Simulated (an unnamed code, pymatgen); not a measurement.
# Powder patterns of SrRhS₃ with pymatgen

Wanted: positions, intensities and indices of the lines of SrRhS3. A made-up structure: cell and coordinates come from a PBEsol relaxation of a made-up starting structure.

Library: pymatgen 2026.9.24; kinematic powder X-ray diffraction, neutral independent atoms without anomalous dispersion, Lorentz-polarisation factor of an unpolarised beam without monochromator. For the neutron runs: kinematic powder neutron diffraction, constant wavelength, bound coherent scattering lengths of natural elements, Lorentz factor 1/(sin² θ cos θ), nuclear scattering alone.

## Run 1: Ag Kα (mean) X-rays, λ = 0.560885 Å

sample.cif:

```cif
data_sample
_cell_length_a 4.67484
_cell_length_b 4.67484
_cell_length_c 4.67484
_cell_angle_alpha 90.0000
_cell_angle_beta 90.0000
_cell_angle_gamma 90.0000
_space_group_name_H-M_alt 'Pm-3m'
_space_group_IT_number 221
loop_
_space_group_symop_operation_xyz
  'x,y,z'
  '-x,-y,-z'
  '-y,x,z'
  'y,-x,-z'
  '-x,-y,z'
  'x,y,-z'
  'y,-x,z'
  '-y,x,-z'
  'x,-y,-z'
  '-x,y,z'
  '-y,-x,-z'
  'y,x,z'
  '-x,y,-z'
  'x,-y,z'
  'y,x,-z'
  '-y,-x,z'
  'z,x,y'
  '-z,-x,-y'
  'z,-y,x'
  '-z,y,-x'
  'z,-x,-y'
  '-z,x,y'
  'z,y,-x'
  '-z,-y,x'
  '-z,x,-y'
  'z,-x,y'
  '-z,-y,-x'
  'z,y,x'
  '-z,-x,y'
  'z,x,-y'
  '-z,y,x'
  'z,-y,-x'
  'y,z,x'
  '-y,-z,-x'
  'x,z,-y'
  '-x,-z,y'
  '-y,z,-x'
  'y,-z,x'
  '-x,z,y'
  'x,-z,-y'
  '-y,-z,x'
  'y,z,-x'
  '-x,-z,-y'
  'x,z,y'
  'y,-z,-x'
  '-y,z,x'
  'x,-z,y'
  '-x,z,-y'
loop_
_atom_site_label
_atom_site_type_symbol
_atom_site_fract_x
_atom_site_fract_y
_atom_site_fract_z
_atom_site_occupancy
  Rh1 Rh 0.500000 0.500000 0.500000 1
  Sr1 Sr 0.000000 0.000000 0.000000 1
  S1 S 0.500000 0.000000 0.500000 1
```

Contents of run.py:

```python
from pymatgen.analysis.diffraction.xrd import XRDCalculator
from pymatgen.io.cif import CifParser

s = CifParser("sample.cif", occupancy_tolerance=1.01).parse_structures(primitive=False)[0]
print(s.composition.formula, "|", len(s), "sites | density %.3f g/cm^3" % s.density)
calc = XRDCalculator(wavelength="AgKa", debye_waller_factors={"Rh": 0.41, "Sr": 0.46, "S": 0.56})
pat = calc.get_pattern(s, two_theta_range=(0, 35))
print("2theta      d       I   hkl x multiplicity")
for tt, d, i, hkls in zip(pat.x, pat.d_hkls, pat.y, pat.hkls):
    if i >= 0.1:
        print("%7.3f %7.4f %7.2f  " % (tt, d, i) + " ".join("(" + " ".join(map(str, h["hkl"])) + ")x%d" % h["multiplicity"] for h in hkls))
```

```console
$ python run.py
```

```text
Sr1 Rh1 S3 | 5 sites | density 4.660 g/cm^3
2theta      d       I   hkl x multiplicity
  6.878  4.6748   13.35  (1 0 0)x6
  9.733  3.3056  100.00  (1 1 0)x12
 11.928  2.6990   10.33  (1 1 1)x8
 13.782  2.3374   66.44  (2 0 0)x6
 15.418  2.0907    5.57  (2 1 0)x24
 16.900  1.9085   46.85  (2 1 1)x24
 19.538  1.6528   46.57  (2 2 0)x12
 20.736  1.5583    2.72  (2 2 1)x24 (3 0 0)x6
 21.871  1.4783   21.56  (3 1 0)x24
 22.953  1.4095    3.68  (3 1 1)x24
 23.988  1.3495   15.97  (2 2 2)x8
 24.983  1.2966    1.13  (3 2 0)x24
 25.942  1.2494   24.31  (3 2 1)x48
 27.768  1.1687    7.23  (4 0 0)x6
 28.641  1.1338    1.39  (4 1 0)x24 (3 2 2)x24
 29.490  1.1019   11.42  (4 1 1)x24 (3 3 0)x12
 30.317  1.0725    1.47  (3 3 1)x24
 31.124  1.0453   19.07  (4 2 0)x24
 31.913  1.0201    0.95  (4 2 1)x48
 32.685  0.9967    5.14  (3 3 2)x24
 34.182  0.9542   13.33  (4 2 2)x24
 34.909  0.9350    0.44  (4 3 0)x24 (5 0 0)x6
```

Run time: 1.4 s on 4 threads of Intel(R) Xeon(R) Platinum 8375C CPU @ 2.90GHz (Ice Lake) (shared host), peak memory 0.17 GiB.

22 lines are printed; the strongest is 110 at 9.73° (d = 3.306 Å).

## Run 2: neutrons of λ = 1.1545 Å

Contents of run.py:

```python
from pymatgen.analysis.diffraction.neutron import NDCalculator
from pymatgen.io.cif import CifParser

s = CifParser("sample.cif", occupancy_tolerance=1.01).parse_structures(primitive=False)[0]
print(s.composition.formula, "|", len(s), "sites | density %.3f g/cm^3" % s.density)
calc = NDCalculator(wavelength=1.1545, debye_waller_factors={"Rh": 1.13, "Sr": 1.15, "S": 1.2})
pat = calc.get_pattern(s, two_theta_range=(1, 90))
print("2theta      d       I   hkl x multiplicity")
for tt, d, i, hkls in zip(pat.x, pat.d_hkls, pat.y, pat.hkls):
    if i >= 0.1:
        print("%7.3f %7.4f %7.2f  " % (tt, d, i) + " ".join("(" + " ".join(map(str, h["hkl"])) + ")x%d" % h["multiplicity"] for h in hkls))
```

```console
$ python run.py
```

```text
Sr1 Rh1 S3 | 5 sites | density 4.660 g/cm^3
2theta      d       I   hkl x multiplicity
 14.186  4.6748    2.68  (1 0 0)x6
 20.114  3.3056   91.45  (1 1 0)x12
 24.699  2.6990   36.82  (1 1 1)x8
 28.595  2.3374  100.00  (2 0 0)x6
 32.056  2.0907    1.99  (2 1 0)x24
 35.211  1.9085   56.82  (2 1 1)x24
 40.883  1.6528   92.96  (2 2 0)x12
 43.486  1.5583    1.29  (2 2 1)x24 (3 0 0)x6
 45.969  1.4783   31.85  (3 1 0)x24
 48.352  1.4095   25.86  (3 1 1)x24
 50.649  1.3495   38.50  (2 2 2)x8
 52.874  1.2966    0.66  (3 2 0)x24
 55.035  1.2494   42.61  (3 2 1)x48
 59.197  1.1687   20.24  (4 0 0)x6
 61.211  1.1338    0.95  (4 1 0)x24 (3 2 2)x24
 63.186  1.1019   23.35  (4 1 1)x24 (3 3 0)x12
 65.127  1.0725   13.00  (3 3 1)x24
 67.039  1.0453   60.72  (4 2 0)x24
 68.924  1.0201    0.72  (4 2 1)x48
 70.785  0.9967   12.01  (3 3 2)x24
 74.447  0.9542   47.62  (4 2 2)x24
 76.253  0.9350    0.36  (4 3 0)x24 (5 0 0)x6
 78.045  0.9168   28.85  (5 1 0)x24 (4 3 1)x48
 79.826  0.8997   10.74  (5 1 1)x24 (3 3 3)x8
 83.359  0.8681    0.70  (5 2 0)x24 (4 3 2)x48
 85.115  0.8535   15.86  (5 2 1)x48
 88.615  0.8264   16.06  (4 4 0)x12
```

Time and hardware: 1.4 s on 4 threads of Intel(R) Xeon(R) Platinum 8375C CPU @ 2.90GHz (Ice Lake), on a shared host, peak memory 0.17 GiB.

27 lines are printed; the strongest is 200 at 28.59° (d = 2.337 Å).

**Reading.** The cell of run 1 is cubic, Pm-3m. In the true structure no condition holds for general hkl: the lattice is primitive. The space group sets no further condition on zones or rows. Absences alone leave P23, Pm-3, P432, P-43m and Pm-3m; intensities must choose among them.

[Logs are printed without paths, hosts, clocks, repeated set-up lines and the standing remarks that a program may print on its own settings, such as how far it seeks lower states.]

[A formula made up here can match a known compound.]
